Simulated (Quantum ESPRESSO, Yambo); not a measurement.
# Excitons of BiTeBr (1T monolayer (Janus)): kernels and approximations, part 2 of 3

Aim: the absorption spectrum of BiTeBr (1T monolayer (Janus)) with electron-hole interaction, and what each part of the kernel does.

Quantum ESPRESSO 7.5 and Yambo 5.3.0; PBE and many-body steps on it, plane waves. Known limits of the many-body steps: not at the basis limit; bindings not settled in the k mesh.

So far. Step 4 (Screening and self-energy, 6×6×1 mesh, 212 bands …): The gap on the mesh goes from 0.86 eV to 1.66 eV, a correction of +0.80 eV. Step 5 (Excitons): The lowest state lies at 0.931 eV, 0.734 eV under the direct gap.

**6. Beyond Tamm-Dancoff**

Level of this step: Bethe-Salpeter equation on PBE with a scissors shift with spin-orbit coupling, plane waves, norm-conserving pseudopotentials (Yambo).

The input, bse3.in:

```
optics
bss
bse
em1s
dipoles
rim_cut
rim_w
RandQpts= 3000000
RandGvec= 100 RL
CUTGeo= "slab z"
RandGvecW= 9 RL
Chimod= "HARTREE"
BSKmod= "SEX"
BSEmod= "coupling"
BSSmod= "d"
BSENGexx= 30 Ry
BSENGBlk= 5.5 Ry
% BSEQptR
 1 | 1 |
%
% BSEBands
 59 | 70 |
%
% BEnRange
 0 | 5 | eV
%
% BDmRange
 0.1 | 0.1 | eV
%
BEnSteps= 101
% BLongDir
 1 | 0 | 0 |
%
% BndsRnXs
 1 | 132 |
%
NGsBlkXs= 5.5 Ry
% LongDrXs
 1 | 1 | 0 |
%
% KfnQP_E
 0.802 | 1.0 | 1.0 |
%
WRbsWF
```

Started as:

```console
$ OMP_NUM_THREADS=4 mpirun -n 4 yambo -F bse3.in -J bse3,bse2_W -C bse3 > bse3.log
```

The log of the run:

```text
 Yambo, version 5.3.0

 [02] CORE Variables Setup
 =========================

  [... cell, symmetries and grids as in the set-up ...]

  [02.05] Energies & Occupations
  ==============================

  [X] === General ===
  [X] Electronic Temperature                        :  0.000000  0.000000 [eV K]
  [X] Bosonic    Temperature                        :  0.000000  0.000000 [eV K]
  [X] Finite Temperature mode                       : no
  [X] El. density                                   :  0.24417E+24 [cm-3]
  [X] Fermi Level                                   : -0.547049 [eV]

  [X] === Gaps and Widths ===
  [X] Conduction Band Min                           :  0.862973 [eV]
  [X] Valence Band Max                              :  0.000000 [eV]
  [X] Filled Bands                                  :   64
  [X] Empty Bands                                   :   65  212
  [X] Direct Gap                                    :  0.862973 [eV]
  [X] Direct Gap localized at k                     :  1
  [X] Indirect Gap                                  :  0.862973 [eV]
  [X] Indirect Gap between kpts                     :  1  1
  [X] Last valence band width                       :  0.612920 [eV]
  [X] 1st conduction band width                     :  1.409987 [eV]

 [03] Transferred momenta grid and indexing
 ==========================================

 IBZ Q-points                                      :   7
 BZ  Q-points                                      :   36

 K/Q-points units:
 rlu = crystal or reduced units; cc = cartesian coordinates; iku = interal k-units

 Q [1]          [rlu]:  0.000000  0.000000  0.000000
 Q [2]          [rlu]: -0.43438E-17  0.16667       0.0000
 Q [3]          [rlu]: -0.86877E-17  0.33333       0.0000
[...]
[K+QP] Indirect Gap between kpts                  :  1  1
  [K+QP] Last valence band width                    :  0.612920 [eV]
  [K+QP] 1st conduction band width                  :  1.409987 [eV]

  [coarse-grid] Minimum Bare Gap        [ev]:  0.862973
  [coarse-grid] Minimum Gap Correction  [ev]:  0.802000

  Eqp @ K [1]
  -158.3316 -158.3316 -152.2829 -152.2829 -115.1453 -115.1453 -108.8709 -108.8709
  -105.4427 -105.4427 -105.4288 -105.4288  -84.2384  -84.2384  -84.2368  -84.2368
  -60.39622 -60.39622 -60.38717 -60.38717 -59.31202 -59.31202 -59.30834 -59.30834
[...]
[... 4 further rows ...]
[...]
Eqp @ K [2]
[...]
[... 4 further rows ...]
[...]
Eqp @ K [3]
[...]
[... 4 further rows ...]
[...]
Eqp @ K [4]
[...]
[... 4 further rows ...]
[...]
Eqp @ K [5]
[...]
[... 4 further rows ...]
[...]
Eqp @ K [6]
[...]
[... 4 further rows ...]
[...]
Eqp @ K [7]
[...]
[... 4 further rows ...]
   15.00892  15.01798  15.14397  15.24540  15.49380  15.60658  16.17901  16.18216
   16.45198  16.46481  16.72861  16.80568  17.04462  17.05681  17.25689  17.27632

 [07] Dipoles
 ============

  [07.01] Setup: observables and procedures
  =========================================

  [WARNING] [r,Vnl^pseudo] included in position and velocity dipoles.

  [WARNING] In case H contains other non local terms, these are neglected

 [08] Static Dielectric Matrix
 =============================

    [09.01.05.03] Main kernel loop
    ==============================

    [09.01.05.04] Wave-Function Phases
    ==================================

    [BSE] WF phases found       :  67.65873 [o/o]

   [09.01.06] BSE solver(s) @q1
   ============================

   [09.01.07] Diago Solver @q1
   ===========================

   [WARNING] Parallel non-herm diag not yet implemented. Switching to LK

 [12] Game Over & Game summary
```

This step gave:

```
transitions in the window                                      : 1296
direct gap of the transition levels                            : 1.665 eV
lowest state                                                   : 0.9337 eV
first strong exciton (over a fiftieth of the strongest listed) : 0.9337 eV
binding of the lowest state below the direct gap               : 0.7313 eV
```

The lowest state lies at 0.934 eV, 0.731 eV under the direct gap.

Sheet polarisability (bohr); field along x; broadening 0.1 eV; transition window only. Limits: finite bands, cutoff and mesh; exciton not shown settled in the k mesh. Im polarisability of the sheet against photon energy; read off at these points:

```
photon energy (eV)    BSE  no electron-hole interaction
              0.00      0                             0
              0.15  0.232                        0.0505
              0.25  0.415                        0.0859
              0.40  0.800                         0.144
              0.55   1.52                         0.214
              0.70   3.43                         0.303
              0.80   7.32                         0.380
              0.95   20.1                         0.541
              1.10   14.5                         0.809
              1.20   9.99                          1.11
              1.35   6.97                          2.06
              1.50   13.3                          5.33
              1.60   11.2                          13.0
              1.75   11.8                          12.8
              1.90   10.4                          7.79
              2.05   17.4                          4.75
              2.10   17.8                          5.25
              2.15   17.2                          6.64
              2.30   17.3                          12.8
              2.35   18.5                          12.6
              2.45   16.8                          14.0
              2.55   16.0                          8.79
              2.70   13.4                          11.0
              2.85   10.2                          14.4
              2.95   10.1                          14.2
              3.10   9.37                          16.8
              3.25   8.88                          16.7
              3.40   9.19                          21.7
              3.50   10.7                          17.7
              3.55   11.5                          15.0
              3.65   9.20                          13.1
              3.80   6.41                          11.4
              3.90   6.45                          10.6
              4.05   8.94                          10.2
              4.20   8.15                          12.1
              4.30   7.48                          13.3
              4.45   6.80                          7.85
              4.60   4.67                          7.38
              4.75   3.84                          7.80
              4.85   3.59                          9.08
              5.00   2.30                          9.75
```

**7. Finite momentum (q 2)**

bse4.in, as its differences from bse3.in of step 6:

```diff
@@ -13,3 +13,3 @@
 BSKmod= "SEX"
-BSEmod= "coupling"
+BSEmod= "resonant"
 BSSmod= "d"
@@ -18,6 +18,6 @@
 % BSEQptR
- 1 | 1 |
+ 2 | 2 |
 %
 % BSEBands
- 59 | 70 |
+ 55 | 68 |
 %
```

Started as:

```console
$ OMP_NUM_THREADS=4 mpirun -n 4 yambo -F bse4.in -J bse4,bse2_W -C bse4 > bse4.log
```

The log of the run:

```text
 Yambo, version 5.3.0

 [02] CORE Variables Setup
 =========================

  [... cell, symmetries and grids as in the set-up ...]

  [02.05] Energies & Occupations
  ==============================

  [X] === General ===
  [X] Electronic Temperature                        :  0.000000  0.000000 [eV K]
  [X] Bosonic    Temperature                        :  0.000000  0.000000 [eV K]
  [X] Finite Temperature mode                       : no
  [X] El. density                                   :  0.24417E+24 [cm-3]
  [X] Fermi Level                                   : -0.547049 [eV]

  [X] === Gaps and Widths ===
  [X] Conduction Band Min                           :  0.862973 [eV]
  [X] Valence Band Max                              :  0.000000 [eV]
  [X] Filled Bands                                  :   64
  [X] Empty Bands                                   :   65  212
  [X] Direct Gap                                    :  0.862973 [eV]
  [X] Direct Gap localized at k                     :  1
  [X] Indirect Gap                                  :  0.862973 [eV]
  [X] Indirect Gap between kpts                     :  1  1
  [X] Last valence band width                       :  0.612920 [eV]
  [X] 1st conduction band width                     :  1.409987 [eV]

 [03] Transferred momenta grid and indexing
 ==========================================

 IBZ Q-points                                      :   7
 BZ  Q-points                                      :   36

 K/Q-points units:
 rlu = crystal or reduced units; cc = cartesian coordinates; iku = interal k-units

 Q [1]          [rlu]:  0.000000  0.000000  0.000000
 Q [2]          [rlu]: -0.43438E-17  0.16667       0.0000
 Q [3]          [rlu]: -0.86877E-17  0.33333       0.0000
[...]
[K+QP] Direct Gap                                 :  1.664973 [eV]
  [K+QP] Direct Gap localized at k                  :  1
  [K+QP] Indirect Gap                               :  1.664973 [eV]
  [K+QP] Indirect Gap between kpts                  :  1  1
  [K+QP] Last valence band width                    :  0.612920 [eV]
  [K+QP] 1st conduction band width                  :  1.409987 [eV]

  [coarse-grid] Minimum Bare Gap        [ev]:  0.862973
  [coarse-grid] Minimum Gap Correction  [ev]:  0.802000

  Eqp @ K [1]
  -158.3316 -158.3316 -152.2829 -152.2829 -115.1453 -115.1453 -108.8709 -108.8709
  -105.4427 -105.4427 -105.4288 -105.4288  -84.2384  -84.2384  -84.2368  -84.2368
  -60.39622 -60.39622 -60.38717 -60.38717 -59.31202 -59.31202 -59.30834 -59.30834
[...]
[... 4 further rows ...]
[...]
Eqp @ K [2]
[...]
[... 4 further rows ...]
[...]
Eqp @ K [3]
[...]
[... 4 further rows ...]
[...]
Eqp @ K [4]
[...]
[... 4 further rows ...]
[...]
Eqp @ K [5]
[...]
[... 4 further rows ...]
[...]
Eqp @ K [6]
[...]
[... 4 further rows ...]
[...]
Eqp @ K [7]
[...]
[... 4 further rows ...]
   15.00892  15.01798  15.14397  15.24540  15.49380  15.60658  16.17901  16.18216
   16.45198  16.46481  16.72861  16.80568  17.04462  17.05681  17.25689  17.27632

 [07] Dipoles
 ============

  [07.01] Setup: observables and procedures
  =========================================

  [WARNING] [r,Vnl^pseudo] included in position and velocity dipoles.

  [WARNING] In case H contains other non local terms, these are neglected

 [08] Static Dielectric Matrix
 =============================

    [09.01.05.03] Main kernel loop
    ==============================

   [09.01.06] BSE solver(s) @q2
   ============================

   [09.01.07] Diago Solver @q2
   ===========================

 [12] Game Over & Game summary
```

Numbers from this step:

* transitions in the window: 1440
* lowest state: 0.9593 eV
* first strong exciton (over a fiftieth of the strongest listed): 0.9845 eV

The lowest state lies at 0.959 eV.

**8. Finite momentum (q 3)**

bse5.in, as its differences from bse4.in of step 7:

```diff
@@ -18,3 +18,3 @@
 % BSEQptR
- 2 | 2 |
+ 3 | 3 |
 %
```

Started as:

```console
$ OMP_NUM_THREADS=4 mpirun -n 4 yambo -F bse5.in -J bse5,bse2_W -C bse5 > bse5.log
```

The log of the run:

```text
 Yambo, version 5.3.0

 [02] CORE Variables Setup
 =========================

  [... cell, symmetries and grids as in the set-up ...]

  [02.05] Energies & Occupations
  ==============================

  [X] === General ===
  [X] Electronic Temperature                        :  0.000000  0.000000 [eV K]
  [X] Bosonic    Temperature                        :  0.000000  0.000000 [eV K]
  [X] Finite Temperature mode                       : no
  [X] El. density                                   :  0.24417E+24 [cm-3]
[...]
16.45198  16.46481  16.72861  16.80568  17.04462  17.05681  17.25689  17.27632

 [07] Dipoles
 ============

  [07.01] Setup: observables and procedures
  =========================================

  [WARNING] [r,Vnl^pseudo] included in position and velocity dipoles.

  [WARNING] In case H contains other non local terms, these are neglected

 [08] Static Dielectric Matrix
 =============================

    [09.01.05.03] Main kernel loop
    ==============================

   [09.01.06] BSE solver(s) @q3
   ============================

   [09.01.07] Diago Solver @q3
   ===========================

 [12] Game Over & Game summary
```

Numbers from this step:

```
transitions in the window                                      : 1440
lowest state                                                   : 1.367 eV
first strong exciton (over a fiftieth of the strongest listed) : 1.367 eV
```

The lowest state lies at 1.367 eV.

Sheet polarisability (bohr); longitudinal response along q; broadening 0.1 eV; transition window only; momentum transfer q number 3. Limits: finite bands, cutoff and mesh; exciton not shown settled in the k mesh. Table of Im polarisability of the sheet by photon energy; read off at these points:

```
photon energy (eV)     BSE  no electron-hole interaction
              0.00  0.0108                        0.0135
              0.20  0.0117                        0.0146
              0.40  0.0128                        0.0158
              0.60  0.0142                        0.0172
              0.80  0.0161                        0.0189
              1.00  0.0194                        0.0209
              1.20  0.0278                        0.0233
              1.40  0.0581                        0.0265
              1.60  0.0747                        0.0308
              1.80  0.0787                        0.0378
              2.00   0.100                        0.0541
              2.20   0.118                         0.100
              2.40   0.164                         0.165
              2.60   0.181                         0.186
              2.80   0.223                         0.301
              3.00   0.271                         0.322
              3.15   0.333                         0.416
              3.20   0.325                         0.391
              3.40   0.300                         0.521
              3.60   0.316                         0.621
              3.80   0.337                         0.756
              4.00   0.334                         0.835
              4.20   0.360                         0.927
              4.40   0.376                          1.24
              4.60   0.423                          1.38
              4.80   0.475                          1.46
              4.85   0.480                          1.51
              5.00   0.499                          1.45
```

**9. RPA with local fields (no direct term)**

The input, bse6.in:

```
optics
bss
bse
em1s
dipoles
rim_cut
rim_w
RandQpts= 3000000
RandGvec= 100 RL
CUTGeo= "slab z"
RandGvecW= 9 RL
Chimod= "HARTREE"
BSKmod= "HARTREE"
BSEmod= "resonant"
BSSmod= "h"
BSENGexx= 30 Ry
BSENGBlk= 5.5 Ry
% BSEQptR
 1 | 1 |
%
% BSEBands
 53 | 70 |
%
% BEnRange
 0 | 7 | eV
%
% BDmRange
 0.1 | 0.1 | eV
%
BEnSteps= 141
% BLongDir
 1 | 0 | 0 |
%
% BndsRnXs
 1 | 132 |
%
NGsBlkXs= 5.5 Ry
% LongDrXs
 1 | 1 | 0 |
%
% KfnQP_E
 0.802 | 1.0 | 1.0 |
%
BSHayTrs= -0.02
```

Started as:

```console
$ OMP_NUM_THREADS=4 mpirun -n 4 yambo -F bse6.in -J bse6,bse2_W -C bse6 > bse6.log
```

The log of the run:

```text
 Yambo, version 5.3.0

 [02] CORE Variables Setup
 =========================

  [... cell, symmetries and grids as in the set-up ...]

  [02.05] Energies & Occupations
  ==============================

  [X] === General ===
  [X] Electronic Temperature                        :  0.000000  0.000000 [eV K]
  [X] Bosonic    Temperature                        :  0.000000  0.000000 [eV K]
  [X] Finite Temperature mode                       : no
  [X] El. density                                   :  0.24417E+24 [cm-3]
[...]
q_min[ 1 ]:  0.16667      0.18432E-11   0.0000     [rlu]
     0.166667  0.083333  0.000000 [iku]
    q_min[ 2 ]:  0.43438E-17  0.16667       0.0000     [rlu]
    -0.88498E-11  0.16667       0.0000     [iku]
    G-vectors :   9

    [09.01.05.02] Main kernel loop
    ==============================

   [09.01.06] BSE solver(s) @q1
   ============================

   [09.01.07] Haydock Solver in the optics basis @q1 using the hermitian scheme
   ============================================================================

   Accuracy (requested)      : -0.020000 [o/o]
   Accuracy (reached)        :  0.013026 [o/o]
   Iterations                :   90

 [12] Game Over & Game summary
```

This step gave:

* transitions in the window: 2592
* direct gap of the transition levels: 1.665 eV

The Im polarisability of the sheet has structure finer than the step of the table below, so its rows give means over 0.2 eV, whole bins alone (the curve runs from 0 to 7 eV). Peaks (eV: height): BSE 1.65: 16.7, 2.45: 12.4, 3.45: 18.5, 4.30: 13.2, 5.70: 13.6, 6.15: 10.8; no electron-hole interaction 1.65: 18.1, 2.45: 14.1, 3.40: 21.8, 4.30: 13.5, 5.15: 11.7.

Sheet polarisability (bohr); field along x; broadening 0.1 eV; transition window only. Limits: finite bands, cutoff and mesh. The Im polarisability of the sheet by photon energy; means over each step:

```
photon energy (eV)    BSE  no electron-hole interaction
               0.2  0.217                         0.240
               0.4  0.266                         0.294
               0.6  0.338                         0.374
               0.8  0.452                         0.501
               1.0  0.660                         0.731
               1.2   1.13                          1.25
               1.4   2.79                          3.07
               1.6   11.7                          12.7
               1.8   10.6                          11.4
               2.0   4.95                          5.62
               2.2   7.49                          9.31
               2.4   11.3                          13.2
               2.6   7.88                          9.24
               2.8   11.0                          13.8
               3.0   12.9                          16.1
               3.2   13.7                          17.0
               3.4   17.1                          20.3
               3.6   13.3                          14.3
               3.8   10.8                          11.7
               4.0   9.53                          10.4
               4.2   11.0                          12.2
               4.4   10.8                          10.2
               4.6   7.18                          7.62
               4.8   7.98                          8.67
               5.0   9.28                          10.1
               5.2   10.5                          11.0
               5.4   10.3                          9.16
               5.6   11.0                          8.97
               5.8   12.5                          6.25
               6.0   9.21                          4.25
               6.2   9.29                          3.22
               6.4   3.97                          1.46
               6.6   1.96                          1.02
               6.8   1.44                         0.896
```

(Continued in part 3 of 3.)

[Paths, hosts, dates, memory and timing lines, banners, echoed tables and standing remarks are left out of the program output.]

[Logs are printed without paths, hosts, clocks, repeated set-up lines and the standing remarks that a program may print on its own settings, such as how far it seeks lower states.]

[Runs of the session that timed out or met a known fault of the program may be left out.]

[Hosts, paths, dates, database ids (printed as entryN), source tags and the programs' standing remarks are cut or masked in the printed files.]
